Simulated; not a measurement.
# Simulated STM of Au(110)-(1x2)-Bi surface alloy, part 3 of 4

Wanted: filled- and empty-state images of Au(110)-(1x2)-Bi surface alloy.

Plane-wave DFT, LDA, built-in PAW (the session's first sound run).

So far, work function, upper face (eV): step 2 (relaxation) 4.38.

## (3) Images and spectra (continued)

Level of this step: plane-wave DFT, LDA, built-in PAW; Tersoff-Hamann images.

Band density in the ca plane at fractional y = 0.000, with atoms of Au and Bi within 0.2 Å of it.

Values in Å⁻³, 12 rows by 16 columns, each cell a mean:
```
0.00 0.04 0.06 0.02 0.04 0.07 0.01 0.06 0.07 0.02 0.00 0.00 0.00 0.00 0.00 0.00
0.00 0.01 0.02 0.01 0.01 0.01 0.01 0.01 0.02 0.01 0.00 0.00 0.00 0.00 0.00 0.00
0.00 0.01 0.01 0.01 0.01 0.01 0.01 0.01 0.01 0.00 0.00 0.00 0.00 0.00 0.00 0.00
0.00 0.01 0.01 0.01 0.01 0.01 0.01 0.01 0.01 0.01 0.00 0.00 0.00 0.00 0.00 0.00
0.00 0.02 0.03 0.01 0.01 0.02 0.01 0.02 0.03 0.02 0.00 0.00 0.00 0.00 0.00 0.00
0.01 0.04 0.08 0.02 0.05 0.11 0.02 0.02 0.02 0.03 0.01 0.00 0.00 0.00 0.00 0.00
0.01 0.04 0.06 0.02 0.04 0.08 0.02 0.03 0.02 0.03 0.01 0.00 0.00 0.00 0.00 0.00
0.00 0.02 0.02 0.01 0.01 0.01 0.01 0.02 0.03 0.02 0.00 0.00 0.00 0.00 0.00 0.00
0.00 0.01 0.01 0.01 0.01 0.01 0.01 0.01 0.01 0.01 0.00 0.00 0.00 0.00 0.00 0.00
0.00 0.01 0.01 0.01 0.01 0.01 0.01 0.01 0.01 0.00 0.00 0.00 0.00 0.00 0.00 0.00
0.00 0.02 0.02 0.01 0.01 0.02 0.01 0.02 0.03 0.01 0.00 0.00 0.00 0.00 0.00 0.00
0.01 0.04 0.09 0.02 0.05 0.10 0.02 0.07 0.08 0.02 0.00 0.00 0.00 0.00 0.00 0.00
```
Columns run along c (16.0 Å, from fractional 0.27 to 0.96 of the cell), rows up along a (8.2 Å). Atoms in or near the plane, at fractional coordinates: Au at (0.37, 0.00), Au at (0.37, 0.50), Au at (0.49, 0.00), Au at (0.49, 0.50), Au at (0.60, 0.00), Bi at (0.62, 0.50).

By hand: a state at energy E under a flat barrier decays with κ = 0.512 √(barrier in eV) Å⁻¹. For the window at +0.1 V the mean barrier is 4.35 − (+0.05) = 4.30 eV, so κ = 1.06 Å⁻¹ for states at the zone centre; the fit gives 1.09 Å⁻¹. It is larger, as for states with momentum along the surface, which decay faster.

Over the biases and setpoints the corrugation runs from 0.42 to 0.99 Å.

## (4) Another functional: hamiltonian.xc = "rpbe"

This step: plane-wave DFT, RPBE, built-in PAW; Tersoff-Hamann images, but for the change named below.

The geometry is kept and the functional is RPBE; other changes against the main runs: but for the change named below files.

Contents of input.yaml:

```yaml
crystal:
  lattice:
    - [8.16, 0.0, 0.0]
    - [0.0, 2.8849956672, 0.0]
    - [0.0, 0.0, 23.2619913345]
  atoms:
    - { symbol: Au, position: [0.0, 0.0, 0.365402939] }
    - { symbol: Au, position: [0.5, 0.0, 0.365402939] }
    - { symbol: Au, position: [0.25, 0.5, 0.427413874] }
    - { symbol: Au, position: [0.75, 0.5, 0.427413874] }
    - { symbol: Au, position: [0.0, 0.0, 0.4856631451] }
    - { symbol: Au, position: [0.5, 0.0, 0.489604018] }
    - { symbol: Au, position: [0.2496054427, 0.5, 0.5518457372] }
    - { symbol: Au, position: [0.7503945573, 0.5, 0.5518457372] }
    - { symbol: Au, position: [0.0, 0.0, 0.6049325571] }
    - { symbol: Bi, position: [0.5, 0.0, 0.6196557633] }
kpoints:
  mp_grid: { grid: [8, 20, 1] }
hamiltonian:
  xc: rpbe
scf:
  occupations: { method: fermi_dirac, width: 0.05 }
  convergence: { dr2_threshold: 1.0e-09 }
  n_extra_bands: 22
efield:
  axis: 3
  dipole_correction: true
  ramp_position: 0.97
  ramp_width: 0.06
output:
  band_densities: [{ e_range: [-0.5, 0] }, { e_range: [0, 0.5] }]
  write_potential: true
  write_density: true
  volumetric_format: npy
```

Started as:

```bash
$ dft run input.yaml --threads 4 --pin off --max-ram 6144MiB --backend cpu --events-out ev --progress --plain --runs-dir out
```

Numbers of over 12 decimals in the logs are rounded to 6 here.

What it wrote:

```text
[...]
Crystal: 10 atoms, lattice volume = 547.624 Å³
Basis set: ecut = 420 eV, 10711 PW (Γ)
Bands: 115, of which v1, the nominal top of the filled ones, is band 93 counted from 1 (92 counted from 0)
Symmetry: 4 space group operations
[...]
k-points: 55 of 160
[...]
SCF iter   1: F=—  HF=-130880.957421 eV  |F-HF|=—  |Δ(HF+E_count)|=         —  Δρ=2.84e-3  dr2=2.99e-1  ethr=1.77e-3  p=0.068 e·Å  D=2.23e-2 V/Å  ΔV_dip=-0.52 eV  dr2_dipole=1.07e-1  V_vac-E_F(+/−)=3.96/4.48 eV  ⟨swp⟩=7.9  Hψ=27912  notcnv=0  defer=393
[...]
SCF iter  10: F=-130880.955194 eV  HF=-130880.955194 eV  |F-HF|=5.24e-10  |Δ(HF+E_count)|=   7.13e-9  Δρ=2.18e-7  dr2=3.93e-10  ethr=1.00e-12  p=0.125 e·Å  D=4.11e-2 V/Å  ΔV_dip=-0.96 eV  dr2_dipole=3.93e-11  V_vac-E_F(+/−)=3.86/4.82 eV  ⟨swp⟩=17.5  Hψ=28266  notcnv=0
SCF 1 converged in 10 iterations: F = -130880.955194 eV  dr2 = 3.93e-10
[...]
SCF converged after 10 iterations
Free energy (F): -130880.955194 eV
[...]
Internal energy: -130880.926883 eV  (E = F + TS)
E sigma→0 (E₀):  -130880.941038 eV
Entropy (-TS):   -0.028311 eV (-2.831 meV/atom)
Fermi energy:    3.584268 eV
Dipole field:    D = 0.041145 V/Å  (p = 0.124520 e·Å, saw-weighted, corrected)
Work function:   Φ+ = 3.8628 eV   Φ− = 4.8200 eV
[...]
--- Band table (eV; the first three rows and the last of 55) ---
  k-point 0: bands = [... 89 lower, 1.6304, 1.6373, 1.7862, 1.9215, 2.4700, 3.0932, 4.0971, 4.6295, ... 18 higher]
  k-point 1: bands = [... 89 lower, 1.6178, 1.8256, 1.8416, 1.8943, 2.5147, 3.3014, 4.1404, 4.6966, ... 18 higher]
  k-point 2: bands = [... 89 lower, 1.6306, 1.7149, 2.0773, 2.1687, 2.6462, 3.7480, 4.2602, 4.8873, ... 18 higher]
  k-point 54: bands = [... 89 lower, 3.6044, 3.6243, 3.9075, 4.8013, 4.8162, 4.8188, 5.9223, 6.5717, ... 18 higher]
--- Band densities, each state counted as filled ---
  window                                       electrons  max residual (eV)  cut levels
  e_range: [-0.5, 0]                            1.762500             4.3e-6           0
  e_range: [0, 0.5]                             1.437500             7.1e-5           0
```

Elapsed: 2.5 min, on 4 threads of Arm Neoverse V1, shared host; peak memory 3.8 GiB.

This step gave:

| Item | Value |
| --- | --- |
| energy at zero smearing | -130880.9410 eV |
| work function, upper face | 3.863 eV |
| work function, lower face | 4.820 eV |
| dipole along the normal | 0.1245 e·Å |
| decay constant at -0.5 V | 1.103 Å⁻¹ |
| decay constant at +0.5 V | 1.006 Å⁻¹ |
| step between the vacuum levels | -0.9571 eV |

Tip height over the top atom over a1 and a2. Constant current at the density 1.152e-04 e/Å^3, sample bias -0.5 V.

Ten even steps from '0' (2.46 Å) to '9' (3.44 Å):
```
222111123567899999876532111122
222111123567899999876532111122
222110123567899999876532101122
221110013567899999876531001112
211100013467889998876431000111
111100013467889998876431000111
111100012457788988775421000111
111000012456788888765421000011
111000012456788888765421000011
111000012456788888765421000011
111000012456788888765421000011
111000012456788888765421000011
111100012457788988775421000111
111100013467889998876431000111
211100013467889998876431000111
221110013567899999876531001112
222110123567899999876532101122
222111123567899999876532111122
222111123567899999876532111122
222111123568899999886532111122
```
Columns: a1 from 0 to 0.967; rows upwards: a2 from 0 to 0.95.

Tip height over the top atom over a1 and a2. Constant current at the density 1.800e-04 e/Å^3, sample bias +0.5 V.

Ten even steps from '_' (2.48 Å) to '@' (3.43 Å):
```
......______..::--++**%%%%@@@@@@@@@@%%%%**++--::..______....
......______..::--++**##%%@@@@@@@@@@%%##**++--::..______....
......______..::--++**##%%@@@@@@@@@@%%##**++--::..______....
....________..::--++**##%%@@@@@@@@@@%%##**++--::..________..
..____________::--++**##%%@@@@@@@@@@%%##**++--::____________
______________..--++**##%%@@@@@@@@@@%%##**++--..____________
______________..--==**##%%%%@@@@@@%%%%##**==--..____________
______________..--==**##%%%%@@@@@@%%%%##**==--..____________
______________..--==**##%%%%@@@@@@%%%%##**==--..____________
______________..--==**##%%%%@@@@@@%%%%##**==--..____________
______________..--==**##%%%%@@@@@@%%%%##**==--..____________
______________..--==**##%%%%@@@@@@%%%%##**==--..____________
______________..--==**##%%%%@@@@@@%%%%##**==--..____________
______________..--++**##%%@@@@@@@@@@%%##**++--..____________
..____________::--++**##%%@@@@@@@@@@%%##**++--::____________
....________..::--++**##%%@@@@@@@@@@%%##**++--::..________..
......______..::--++**##%%@@@@@@@@@@%%##**++--::..______....
......______..::--++**##%%@@@@@@@@@@%%##**++--::..______....
......______..::--++**%%%%@@@@@@@@@@%%%%**++--::..______....
......______..::==++**%%%%@@@@@@@@@@%%%%**++==::..______....
```
Columns: a1 from 0 to 0.967; rows upwards: a2 from 0 to 0.95.

The work function comes to 3.86 eV, -0.49 eV from the first level.

## (5) Another functional: hamiltonian.xc = "pbe"

This step: plane-wave DFT, PBE, built-in PAW; Tersoff-Hamann images, but for the change named below.

The geometry is kept and the functional is PBE; other changes against the main runs: but for the change named below files.

Changes to input.yaml since step 4:

```diff
@@ -19,3 +19,3 @@
 hamiltonian:
-  xc: rpbe
+  xc: pbe
 scf:
```

What it wrote:

```text
[...]
Crystal: 10 atoms, lattice volume = 547.624 Å³
Basis set: ecut = 420 eV, 10711 PW (Γ)
Bands: 115, of which v1, the nominal top of the filled ones, is band 93 counted from 1 (92 counted from 0)
Symmetry: 4 space group operations
[...]
k-points: 55 of 160
[...]
SCF iter   1: F=—  HF=-130737.736859 eV  |F-HF|=—  |Δ(HF+E_count)|=         —  Δρ=2.20e-3  dr2=3.23e-1  ethr=1.77e-3  p=0.068 e·Å  D=2.23e-2 V/Å  ΔV_dip=-0.52 eV  dr2_dipole=1.12e-1  V_vac-E_F(+/−)=4.06/4.58 eV  ⟨swp⟩=7.9  Hψ=28150  notcnv=0  defer=425
[...]
SCF iter  10: F=-130737.733093 eV  HF=-130737.733093 eV  |F-HF|=1.27e-9  |Δ(HF+E_count)|=   4.21e-9  Δρ=1.73e-7  dr2=2.20e-10  ethr=1.00e-12  p=0.128 e·Å  D=4.23e-2 V/Å  ΔV_dip=-0.99 eV  dr2_dipole=1.50e-11  V_vac-E_F(+/−)=4.01/5.00 eV  ⟨swp⟩=18.4  Hψ=28250  notcnv=0
SCF 1 converged in 10 iterations: F = -130737.733093 eV  dr2 = 2.20e-10
[...]
SCF converged after 10 iterations
Free energy (F): -130737.733093 eV
[...]
Internal energy: -130737.704297 eV  (E = F + TS)
E sigma→0 (E₀):  -130737.718695 eV
Entropy (-TS):   -0.028796 eV (-2.880 meV/atom)
Fermi energy:    3.435866 eV
Dipole field:    D = 0.042351 V/Å  (p = 0.128169 e·Å, saw-weighted, corrected)
Work function:   Φ+ = 4.0104 eV   Φ− = 4.9956 eV
[...]
--- Band table (eV; the first three rows and the last of 55) ---
  k-point 0: bands = [... 89 lower, 1.5127, 1.5133, 1.6674, 1.8015, 2.3281, 2.9237, 3.9434, 4.4740, ... 18 higher]
  k-point 1: bands = [... 89 lower, 1.4954, 1.6990, 1.7210, 1.7648, 2.3731, 3.1370, 3.9869, 4.5414, ... 18 higher]
  k-point 2: bands = [... 89 lower, 1.5083, 1.5918, 1.9458, 2.0358, 2.5051, 3.5884, 4.1070, 4.7326, ... 18 higher]
  k-point 54: bands = [... 89 lower, 3.4632, 3.4754, 3.7584, 4.6548, 4.6568, 4.6693, 5.7621, 6.4170, ... 18 higher]
--- Band densities, each state counted as filled ---
  window                                       electrons  max residual (eV)  cut levels
  e_range: [-0.5, 0]                            1.750000             4.1e-6           0
  e_range: [0, 0.5]                             1.412500             2.5e-5           0
```

Run time: 2.6 min. Hardware: 4 threads; peak memory 3.8 GiB; 10 min of CPU time.

This step gave:

```
energy at zero smearing        : -130737.7187 eV
work function, upper face      : 4.010 eV
work function, lower face      : 4.996 eV
dipole along the normal        : 0.1282 e·Å
decay constant at -0.5 V       : 1.133 Å⁻¹
decay constant at +0.5 V       : 1.037 Å⁻¹
step between the vacuum levels : -0.9852 eV
```

Tip height over the top atom over a1 and a2. Constant current at the density 1.053e-04 e/Å^3, sample bias -0.5 V.

Values in Å, 12 rows by 16 columns, each cell a mean:
```
2.70 2.66 2.59 2.61 2.82 3.09 3.28 3.40 3.42 3.35 3.20 2.97 2.71 2.58 2.62 2.68
2.69 2.65 2.58 2.60 2.80 3.07 3.27 3.38 3.40 3.34 3.19 2.95 2.69 2.57 2.61 2.67
2.67 2.62 2.56 2.58 2.78 3.04 3.24 3.36 3.38 3.31 3.16 2.92 2.66 2.55 2.59 2.65
2.64 2.60 2.53 2.55 2.74 3.01 3.21 3.32 3.35 3.28 3.13 2.89 2.63 2.52 2.56 2.62
2.62 2.58 2.51 2.52 2.72 2.98 3.19 3.30 3.32 3.26 3.10 2.86 2.61 2.50 2.54 2.60
2.61 2.57 2.50 2.51 2.70 2.97 3.17 3.29 3.31 3.24 3.09 2.85 2.59 2.49 2.53 2.59
2.62 2.57 2.51 2.52 2.71 2.97 3.18 3.29 3.32 3.25 3.09 2.85 2.60 2.49 2.54 2.60
2.63 2.59 2.52 2.54 2.73 3.00 3.20 3.31 3.34 3.27 3.12 2.88 2.62 2.51 2.55 2.62
2.66 2.61 2.55 2.56 2.76 3.03 3.23 3.34 3.37 3.30 3.15 2.91 2.65 2.53 2.58 2.64
2.68 2.64 2.57 2.59 2.80 3.06 3.26 3.37 3.40 3.33 3.18 2.94 2.68 2.56 2.60 2.66
2.70 2.65 2.59 2.61 2.82 3.08 3.28 3.39 3.41 3.35 3.20 2.96 2.70 2.58 2.62 2.68
2.70 2.66 2.60 2.62 2.83 3.09 3.29 3.40 3.42 3.36 3.21 2.97 2.71 2.59 2.62 2.69
```
Columns: a1 from 0 to 0.967; rows upwards: a2 from 0 to 0.95.

Tip height over the top atom over a1 and a2. Constant current at the density 1.577e-04 e/Å^3, sample bias +0.5 V.

Ten even steps from '_' (2.51 Å) to '@' (3.41 Å):
```
......______..::--++**##%%@@@@@@@@@@%%##**++--::..______....
......______..::--++**##%%@@@@@@@@@@%%##**++--::..______....
....________..::--++**##%%@@@@@@@@@@%%##**++--::..________..
....________..::--++**##%%@@@@@@@@@@%%##**++--::..________..
..____________::--++**##%%@@@@@@@@@@%%##**++--::____________
______________..--==**##%%@@@@@@@@@@%%##**==--..____________
______________..--==**##%%@@@@@@@@@@%%##**==--..____________
______________..--==**##%%%%@@@@@@%%%%##**==--..____________
______________..--==**##%%%%@@@@@@%%%%##**==--..____________
______________..--==**##%%%%@@@@@@%%%%##**==--..____________
______________..--==**##%%%%@@@@@@%%%%##**==--..____________
______________..--==**##%%%%@@@@@@%%%%##**==--..____________
______________..--==**##%%@@@@@@@@@@%%##**==--..____________
______________..--==**##%%@@@@@@@@@@%%##**==--..____________
..____________::--++**##%%@@@@@@@@@@%%##**++--::____________
....________..::--++**##%%@@@@@@@@@@%%##**++--::..________..
....________..::--++**##%%@@@@@@@@@@%%##**++--::..________..
......______..::--++**##%%@@@@@@@@@@%%##**++--::..______....
......______..::--++**##%%@@@@@@@@@@%%##**++--::..______....
......______..::--++**##%%@@@@@@@@@@%%##**++--::..______....
```
Columns: a1 from 0 to 0.967; rows upwards: a2 from 0 to 0.95.

The work function comes to 4.01 eV, -0.34 eV from the first level.

(Continued in part 4 of 4.)

[Logs are printed without paths, hosts, clocks, repeated set-up lines and the standing remarks that a program may print on its own settings, such as how far it seeks lower states.]

[Hosts, paths, dates, database ids (printed as entryN), source tags and the programs' standing remarks are cut or masked in the printed files.]
